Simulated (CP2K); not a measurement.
# Core excitations of acetylene, part 2 of 2

Aim: the absorption lines of gas-phase acetylene (C K edge), atom by atom, and how they depend on functional, basis and the core-level correction.

CP2K 2026.2; core excitations of acetylene by linear-response TDDFT with core-valence separation.

So far. Step 4 (GW2X correction, C K edge): Against PBEh(45%) in aug-cc-pVTZ, the leading line moves by +4.70 eV, to 286.25 eV. Step 5 (Another functional, C K edge): Against PBEh(45%) in aug-cc-pVTZ, the leading line moves by +1.91 eV, to 283.46 eV; the strength of C1's goes from 0.1011 to 0.1087.

## Step 6: GW2X on another functional, C K edge

Level of this step: core excitations by linear-response TDDFT with core-valence separation, all-electron GAPW, BHandHLYP, GW2X correction of the core level (CP2K).

Changed: functional from PBEh(45%) to BHandHLYP and GW2X switched on. The orbitals of the earlier run with this functional and basis are copied in, so most of the SCF is skipped.

run.inp

```
&GLOBAL
  PROJECT mol
  RUN_TYPE ENERGY
  PRINT_LEVEL LOW
  PREFERRED_DIAG_LIBRARY SCALAPACK
&END GLOBAL
&FORCE_EVAL
  &DFT
    BASIS_SET_FILE_NAME EMSL_BASIS_SETS
    POTENTIAL_FILE_NAME POTENTIAL
    AUTO_BASIS RI_XAS MEDIUM
    CHARGE 0
    &MGRID
      CUTOFF 300
      REL_CUTOFF 50
      NGRIDS 5
    &END MGRID
    &QS
      METHOD GAPW
    &END QS
    &POISSON
      PERIODIC NONE
      PSOLVER WAVELET
    &END POISSON
    &SCF
      SCF_GUESS RESTART
      EPS_SCF 1.0E-07
      MAX_SCF 60
    &END SCF
    &XC
      &XC_FUNCTIONAL
        &HYB_GGA_XC_BHANDHLYP
        &END HYB_GGA_XC_BHANDHLYP
      &END XC_FUNCTIONAL
      &HF
        FRACTION 0.5
        &MEMORY
          MAX_MEMORY 3000
        &END MEMORY
      &END HF
    &END XC
    &XAS_TDP
      &DONOR_STATES
        DEFINE_EXCITED BY_INDEX
        ATOM_LIST 1
        STATE_TYPES 1s
        N_SEARCH 2
        LOCALIZE
      &END DONOR_STATES
      TAMM_DANCOFF T
      N_EXCITED 30
      GRID C 150 200
      &KERNEL
        RI_REGION 3
        &XC_FUNCTIONAL
          &HYB_GGA_XC_BHANDHLYP
          &END HYB_GGA_XC_BHANDHLYP
        &END XC_FUNCTIONAL
        &EXACT_EXCHANGE
          FRACTION 0.5
        &END EXACT_EXCHANGE
      &END KERNEL
      &GW2X
      &END GW2X
    &END XAS_TDP
    &LOCALIZE
    &END LOCALIZE
  &END DFT
  &SUBSYS
    &CELL
      ABC 12 12 12
      PERIODIC NONE
    &END CELL
    &TOPOLOGY
      &CENTER_COORDINATES
      &END CENTER_COORDINATES
    &END TOPOLOGY
    &COORD
      C    -0.565074    0.082138   -0.197534
      C     0.565074   -0.082138    0.197534
      H    -1.565618    0.224266   -0.548767
      H     1.565618   -0.224266    0.548767
    &END COORD
    &KIND C
      BASIS_SET aug-cc-pVTZ
      POTENTIAL ALL
    &END KIND
    &KIND H
      BASIS_SET aug-cc-pVTZ
      POTENTIAL ALL
    &END KIND
  &END SUBSYS
&END FORCE_EVAL
```

The run is started by

```
$ OMP_NUM_THREADS=2 cp2k.psmp -i run.inp -o run.out
```

Numbers of over 12 decimals in the logs are rounded to 6 here.

What it wrote:

```text
 [... SCF ...]
 Total energy:                                               -77.308375
 [...]
  # Start of calculations for donor state of type 1s for atom   1 of kind C
    The following localized MO(s) have been associated with the donor state(s)
    based on the overlap with the components of a minimal STO basis:
                                             Spin   MO index     overlap(sum)
                                                1          2          1.01229
[...]
4                        0.000007
      Final GW2X shift for this donor MO (eV):   2.204733
    Calculations done:
    First singlet XAS excitation energy (eV):                285.668902
    Ionization potentials for XPS (GW2X):                    290.593397
  !===========================================================================!
  !     End of TDDFPT driven X-rays absorption spectroscopy calculations      !
  !===========================================================================!
 ENERGY| Total FORCE_EVAL ( QS ) energy [hartree]            -76.844093
```

The job ended after 11 s (2 threads of Arm Neoverse V2, shared host; peak memory 1.4 GiB; 18 s of CPU time).

The closing ENERGY line (-76.844 Ha) differs from the SCF total energy (-77.308 Ha); it is printed after the GW2X step and isn't used here.

Against PBEh(45%) in aug-cc-pVTZ, the leading line moves by +4.12 eV, to 285.67 eV.

| atom | GW2X shift (eV) | core ionisation energy (eV) | leading line (eV) | term value (eV) |
| --- | --- | --- | --- | --- |
| C1 | 2.20 | 290.59 | 285.67 | 4.92 |

## Step 7: Another basis, C K edge

Changed: basis from aug-cc-pVTZ to pc-2.

run.inp

```
&GLOBAL
  PROJECT mol
  RUN_TYPE ENERGY
  PRINT_LEVEL LOW
  PREFERRED_DIAG_LIBRARY SCALAPACK
&END GLOBAL
&FORCE_EVAL
  &DFT
    BASIS_SET_FILE_NAME EMSL_BASIS_SETS
    POTENTIAL_FILE_NAME POTENTIAL
    AUTO_BASIS RI_XAS MEDIUM
    CHARGE 0
    &MGRID
      CUTOFF 300
      REL_CUTOFF 50
      NGRIDS 5
    &END MGRID
    &QS
      METHOD GAPW
    &END QS
    &POISSON
      PERIODIC NONE
      PSOLVER WAVELET
    &END POISSON
    &SCF
      SCF_GUESS ATOMIC
      EPS_SCF 1.0E-07
      MAX_SCF 60
    &END SCF
    &XC
      &XC_FUNCTIONAL
        &HYB_GGA_XC_PBEH
          _BETA 0.45
        &END HYB_GGA_XC_PBEH
      &END XC_FUNCTIONAL
      &HF
        FRACTION 0.45
        &MEMORY
          MAX_MEMORY 3000
        &END MEMORY
      &END HF
    &END XC
    &XAS_TDP
      &DONOR_STATES
        DEFINE_EXCITED BY_INDEX
        ATOM_LIST 1
        STATE_TYPES 1s
        N_SEARCH 2
        LOCALIZE
      &END DONOR_STATES
      TAMM_DANCOFF T
      N_EXCITED 30
      GRID C 150 200
      &KERNEL
        RI_REGION 3
        &XC_FUNCTIONAL
          &HYB_GGA_XC_PBEH
            _BETA 0.45
          &END HYB_GGA_XC_PBEH
        &END XC_FUNCTIONAL
        &EXACT_EXCHANGE
          FRACTION 0.45
        &END EXACT_EXCHANGE
      &END KERNEL
    &END XAS_TDP
    &LOCALIZE
    &END LOCALIZE
  &END DFT
  &SUBSYS
    &CELL
      ABC 12 12 12
      PERIODIC NONE
    &END CELL
    &TOPOLOGY
      &CENTER_COORDINATES
      &END CENTER_COORDINATES
    &END TOPOLOGY
    &COORD
      C    -0.565074    0.082138   -0.197534
      C     0.565074   -0.082138    0.197534
      H    -1.565618    0.224266   -0.548767
      H     1.565618   -0.224266    0.548767
    &END COORD
    &KIND C
      BASIS_SET pc-2
      POTENTIAL ALL
    &END KIND
    &KIND H
      BASIS_SET pc-2
      POTENTIAL ALL
    &END KIND
  &END SUBSYS
&END FORCE_EVAL
```

What it wrote:

```text
 [... SCF ...]
 Total energy:                                               -77.262382
 [...]
  # Start of calculations for donor state of type 1s for atom   1 of kind C
    The following localized MO(s) have been associated with the donor state(s)
    based on the overlap with the components of a minimal STO basis:
                                             Spin   MO index     overlap(sum)
                                                1          1          0.99867
    The next best overlap for spin 1 is 0.00000 for MO with index    1
    Mulliken population analysis retricted to the associated MO(s) yields:
                                                  Spin  MO index     charge
                                                     1         1      0.999
    Calculations done:
    First singlet XAS excitation energy (eV):                281.677228
  !===========================================================================!
  !     End of TDDFPT driven X-rays absorption spectroscopy calculations      !
  !===========================================================================!
 ENERGY| Total FORCE_EVAL ( QS ) energy [hartree]            -77.262382
```

Elapsed: 20 s, on 2 threads; peak memory 1.1 GiB.

Against PBEh(45%) in aug-cc-pVTZ, the leading line moves by +0.13 eV, to 281.68 eV. The next line of C1 over the strength cut lies 2.77 eV higher, against 2.53.

| atom | energy (eV) | states | strength, one atom |
| --- | --- | --- | --- |
| C1 (bonded to C and H), 2 alike | 281.68 | 2 | 0.1032 |
|  | 284.45 | 1 | 0.0114 |
|  | 286.76 | 1 | 0.0130 |
|  | 287.77 | 2 | 0.0333 |

## Step 8: Another basis, C K edge

Changed: basis from aug-cc-pVTZ to aug-pc-1.

run.inp

```
&GLOBAL
  PROJECT mol
  RUN_TYPE ENERGY
  PRINT_LEVEL LOW
  PREFERRED_DIAG_LIBRARY SCALAPACK
&END GLOBAL
&FORCE_EVAL
  &DFT
    BASIS_SET_FILE_NAME EMSL_BASIS_SETS
    POTENTIAL_FILE_NAME POTENTIAL
    AUTO_BASIS RI_XAS MEDIUM
    CHARGE 0
    &MGRID
      CUTOFF 300
      REL_CUTOFF 50
      NGRIDS 5
    &END MGRID
    &QS
      METHOD GAPW
    &END QS
    &POISSON
      PERIODIC NONE
      PSOLVER WAVELET
    &END POISSON
    &SCF
      SCF_GUESS ATOMIC
      EPS_SCF 1.0E-07
      MAX_SCF 60
    &END SCF
    &XC
      &XC_FUNCTIONAL
        &HYB_GGA_XC_PBEH
          _BETA 0.45
        &END HYB_GGA_XC_PBEH
      &END XC_FUNCTIONAL
      &HF
        FRACTION 0.45
        &MEMORY
          MAX_MEMORY 3000
        &END MEMORY
      &END HF
    &END XC
    &XAS_TDP
      &DONOR_STATES
        DEFINE_EXCITED BY_INDEX
        ATOM_LIST 1
        STATE_TYPES 1s
        N_SEARCH 2
        LOCALIZE
      &END DONOR_STATES
      TAMM_DANCOFF T
      N_EXCITED 30
      GRID C 150 200
      &KERNEL
        RI_REGION 3
        &XC_FUNCTIONAL
          &HYB_GGA_XC_PBEH
            _BETA 0.45
          &END HYB_GGA_XC_PBEH
        &END XC_FUNCTIONAL
        &EXACT_EXCHANGE
          FRACTION 0.45
        &END EXACT_EXCHANGE
      &END KERNEL
    &END XAS_TDP
    &LOCALIZE
    &END LOCALIZE
  &END DFT
  &SUBSYS
    &CELL
      ABC 12 12 12
      PERIODIC NONE
    &END CELL
    &TOPOLOGY
      &CENTER_COORDINATES
      &END CENTER_COORDINATES
    &END TOPOLOGY
    &COORD
      C    -0.565074    0.082138   -0.197534
      C     0.565074   -0.082138    0.197534
      H    -1.565618    0.224266   -0.548767
      H     1.565618   -0.224266    0.548767
    &END COORD
    &KIND C
      BASIS_SET aug-pc-1
      POTENTIAL ALL
    &END KIND
    &KIND H
      BASIS_SET aug-pc-1
      POTENTIAL ALL
    &END KIND
  &END SUBSYS
&END FORCE_EVAL
```

What it wrote:

```text
 [... SCF ...]
 Total energy:                                               -77.218018
 [...]
  # Start of calculations for donor state of type 1s for atom   1 of kind C
    The following localized MO(s) have been associated with the donor state(s)
    based on the overlap with the components of a minimal STO basis:
                                             Spin   MO index     overlap(sum)
                                                1          2          0.99094
    The next best overlap for spin 1 is 0.00000 for MO with index    1
    Mulliken population analysis retricted to the associated MO(s) yields:
                                                  Spin  MO index     charge
                                                     1         2      0.991
    Calculations done:
    First singlet XAS excitation energy (eV):                281.756434
  !===========================================================================!
  !     End of TDDFPT driven X-rays absorption spectroscopy calculations      !
  !===========================================================================!
 ENERGY| Total FORCE_EVAL ( QS ) energy [hartree]            -77.218018
```

Wall time 22 s (2 threads); peak memory 1.1 GiB.

Against PBEh(45%) in aug-cc-pVTZ, the leading line moves by +0.21 eV, to 281.76 eV. The next line of C1 over the strength cut lies 2.47 eV higher, against 2.53.

| atom | energy (eV) | states | strength, one atom |
| --- | --- | --- | --- |
| C1 (bonded to C and H), 2 alike | 281.76 | 2 | 0.1026 |
|  | 284.23 | 1 | 0.0068 |
|  | 284.78 | 1 | 0.0015 |
|  | 285.53 | 2 | 0.0090 |

## Step 9: Full TDDFT, C K edge

Changed: the Tamm–Dancoff approximation dropped. The orbitals of the earlier run with this functional and basis are copied in, so most of the SCF is skipped.

run.inp

```
&GLOBAL
  PROJECT mol
  RUN_TYPE ENERGY
  PRINT_LEVEL LOW
  PREFERRED_DIAG_LIBRARY SCALAPACK
&END GLOBAL
&FORCE_EVAL
  &DFT
    BASIS_SET_FILE_NAME EMSL_BASIS_SETS
    POTENTIAL_FILE_NAME POTENTIAL
    AUTO_BASIS RI_XAS MEDIUM
    CHARGE 0
    &MGRID
      CUTOFF 300
      REL_CUTOFF 50
      NGRIDS 5
    &END MGRID
    &QS
      METHOD GAPW
    &END QS
    &POISSON
      PERIODIC NONE
      PSOLVER WAVELET
    &END POISSON
    &SCF
      SCF_GUESS RESTART
      EPS_SCF 1.0E-07
      MAX_SCF 60
    &END SCF
    &XC
      &XC_FUNCTIONAL
        &HYB_GGA_XC_PBEH
          _BETA 0.45
        &END HYB_GGA_XC_PBEH
      &END XC_FUNCTIONAL
      &HF
        FRACTION 0.45
        &MEMORY
          MAX_MEMORY 3000
        &END MEMORY
      &END HF
    &END XC
    &XAS_TDP
      &DONOR_STATES
        DEFINE_EXCITED BY_INDEX
        ATOM_LIST 1
        STATE_TYPES 1s
        N_SEARCH 2
        LOCALIZE
      &END DONOR_STATES
      TAMM_DANCOFF F
      N_EXCITED 30
      GRID C 150 200
      &KERNEL
        RI_REGION 3
        &XC_FUNCTIONAL
          &HYB_GGA_XC_PBEH
            _BETA 0.45
          &END HYB_GGA_XC_PBEH
        &END XC_FUNCTIONAL
        &EXACT_EXCHANGE
          FRACTION 0.45
        &END EXACT_EXCHANGE
      &END KERNEL
    &END XAS_TDP
    &LOCALIZE
    &END LOCALIZE
  &END DFT
  &SUBSYS
    &CELL
      ABC 12 12 12
      PERIODIC NONE
    &END CELL
    &TOPOLOGY
      &CENTER_COORDINATES
      &END CENTER_COORDINATES
    &END TOPOLOGY
    &COORD
      C    -0.565074    0.082138   -0.197534
      C     0.565074   -0.082138    0.197534
      H    -1.565618    0.224266   -0.548767
      H     1.565618   -0.224266    0.548767
    &END COORD
    &KIND C
      BASIS_SET aug-cc-pVTZ
      POTENTIAL ALL
    &END KIND
    &KIND H
      BASIS_SET aug-cc-pVTZ
      POTENTIAL ALL
    &END KIND
  &END SUBSYS
&END FORCE_EVAL
```

What it wrote:

```text
 [... SCF ...]
 Total energy:                                               -77.260362
 [...]
  # Start of calculations for donor state of type 1s for atom   1 of kind C
    The following localized MO(s) have been associated with the donor state(s)
    based on the overlap with the components of a minimal STO basis:
                                             Spin   MO index     overlap(sum)
                                                1          1          1.01228
    The next best overlap for spin 1 is 0.00000 for MO with index    1
    Mulliken population analysis retricted to the associated MO(s) yields:
                                                  Spin  MO index     charge
                                                     1         1      1.014
    Calculations done:
    First singlet XAS excitation energy (eV):                281.543005
  !===========================================================================!
  !     End of TDDFPT driven X-rays absorption spectroscopy calculations      !
  !===========================================================================!
 ENERGY| Total FORCE_EVAL ( QS ) energy [hartree]            -77.260362
```

It took 9.9 s on 2 threads; peak memory 1.4 GiB.

Against PBEh(45%) in aug-cc-pVTZ, the leading line moves by -0.01 eV, to 281.54 eV.

## Step 10: A changed run, C K edge

In this try the input is made faulty on purpose, to show what that does.

run.inp

```
&GLOBAL
  PROJECT mol
  RUN_TYPE ENERGY
  PRINT_LEVEL LOW
  PREFERRED_DIAG_LIBRARY SCALAPACK
&END GLOBAL
&FORCE_EVAL
  &DFT
    BASIS_SET_FILE_NAME EMSL_BASIS_SETS
    POTENTIAL_FILE_NAME POTENTIAL
    AUTO_BASIS RI_XAS MEDIUM
    CHARGE 0
    &MGRID
      CUTOFF 300
      REL_CUTOFF 50
      NGRIDS 5
    &END MGRID
    &QS
      METHOD GAPW
    &END QS
    &POISSON
      PERIODIC NONE
      PSOLVER WAVELET
    &END POISSON
    &SCF
      SCF_GUESS ATOMIC
      EPS_SCF 1.0E-07
      MAX_SCF 60
    &END SCF
    &XC
      &XC_FUNCTIONAL
        &HYB_GGA_XC_PBEH
          _BETA 0.45
        &END HYB_GGA_XC_PBEH
      &END XC_FUNCTIONAL
      &HF
        FRACTION 0.45
        &MEMORY
          MAX_MEMORY 3000
        &END MEMORY
      &END HF
    &END XC
    &XAS_TDP
      &DONOR_STATES
        DEFINE_EXCITED BY_INDEX
        ATOM_LIST 1
        STATE_TYPES 1s
        N_SEARCH 2
        LOCALIZE
      &END DONOR_STATES
      TAMM_DANCOFF T
      N_EXCITED 30
      GRID C 150 200
      &KERNEL
        RI_REGION 3
        &XC_FUNCTIONAL
          &HYB_GGA_XC_PBEH
            _BETA 0.45
          &END HYB_GGA_XC_PBEH
        &END XC_FUNCTIONAL
        &EXACT_EXCHANGE
          FRACTION 0.45
        &END EXACT_EXCHANGE
      &END KERNEL
    &END XAS_TDP
    &LOCALIZE
    &END LOCALIZE
  &END DFT
  &SUBSYS
    &CELL
      ABC 6 6 6
      PERIODIC NONE
    &END CELL
    &TOPOLOGY
      &CENTER_COORDINATES
      &END CENTER_COORDINATES
    &END TOPOLOGY
    &COORD
      C    -0.565074    0.082138   -0.197534
      C     0.565074   -0.082138    0.197534
      H    -1.565618    0.224266   -0.548767
      H     1.565618   -0.224266    0.548767
    &END COORD
    &KIND C
      BASIS_SET aug-cc-pVTZ
      POTENTIAL ALL
    &END KIND
    &KIND H
      BASIS_SET aug-cc-pVTZ
      POTENTIAL ALL
    &END KIND
  &END SUBSYS
&END FORCE_EVAL
```

What it wrote:

```text
 [... SCF ...]
 *** WARNING in pw/ps_wavelet_methods.F:234 :: Density non-zero on the ***
 *** edges of the unit cell: wrong results in WAVELET solver           ***
 *** WARNING in pw/ps_wavelet_methods.F:234 :: Density non-zero on the ***
 *** edges of the unit cell: wrong results in WAVELET solver           ***
 *** WARNING in pw/ps_wavelet_methods.F:234 :: Density non-zero on the ***
 *** edges of the unit cell: wrong results in WAVELET solver           ***
 *** WARNING in pw/ps_wavelet_methods.F:234 :: Density non-zero on the ***
[...]
Mulliken population analysis retricted to the associated MO(s) yields:
                                                  Spin  MO index     charge
                                                     1         1      1.014
    Calculations done:
    First singlet XAS excitation energy (eV):                281.529501
  !===========================================================================!
  !     End of TDDFPT driven X-rays absorption spectroscopy calculations      !
  !===========================================================================!
 ENERGY| Total FORCE_EVAL ( QS ) energy [hartree]            -77.260495
[key lines of the parts left out:]
Total energy:                                               -77.260495
```

It took 14 s on 2 threads; peak memory 0.93 GiB; 24 s of CPU time.

The input has a fault: the box is far too small for the diffuse states. Against PBEh(45%) in aug-cc-pVTZ, the leading line moves by -0.02 eV, to 281.53 eV; the strength of C1's goes from 0.1011 to 0.0500. The next line of C1 over the strength cut lies 0.02 eV higher, against 2.53.

| atom | energy (eV) | states | strength, one atom |
| --- | --- | --- | --- |
| C1 (bonded to C and H), 2 alike | 281.53 | 1 | 0.0500 |
|  | 281.55 | 1 | 0.0506 |
|  | 284.48 | 1 | 0.0100 |
|  | 285.10 | 1 | 0.0047 |

## Step 11: The C K edge level by level

| level | exact exchange (%) | C1 (eV) |
| --- | --- | --- |
| PBEh(45%) | 45 | 281.55 |
| BHandHLYP | 50 | 283.46 |
| PBEh(45%) + GW2X | 45 | 286.25 |
| BHandHLYP + GW2X | 50 | 285.67 |

Leading lines.

## Step 12: What came out

| Property | Result |
| --- | --- |
| C 1s ionisation energy, PBEh(45%) + GW2X | C1 290.73 eV |
| C K edge, leading lines, PBEh(45%) + GW2X | C1 286.25 eV |

**Reading.** With GW2X the ionisation energy of C1 follows the functional less (290.73 and 290.59 eV) than the term value does (4.48 and 4.92 eV). At the C K edge the leading line of C1 moves from 281.6 eV (PBEh(45%)) to 283.5 eV (BHandHLYP); with GW2X it lies at 286.2 eV (PBEh(45%)) and 285.7 eV (BHandHLYP). Not shown: PBE at the C K edge, which gave a spurious low root or one that runs against the share of exact exchange. Lines are vertical, at one geometry, with no vibrational structure. GW2X ionisation energies and lines can be off by 1 to 2 eV either way, and a good line position may hide errors that cancel. These values hold no scalar relativity, about 0.1 eV for C 1s. Rydberg lines, and the discretised continuum above threshold, depend on the basis and the box.

[Banner, clock and machine lines of the logs are left out without a mark of their own.]

[Logs are printed without paths, hosts, clocks, repeated set-up lines and the standing remarks that a program may print on its own settings, such as how far it seeks lower states.]

[Hosts, paths, dates, database ids (printed as entryN), source tags and the programs' standing remarks are cut or masked in the printed files.]
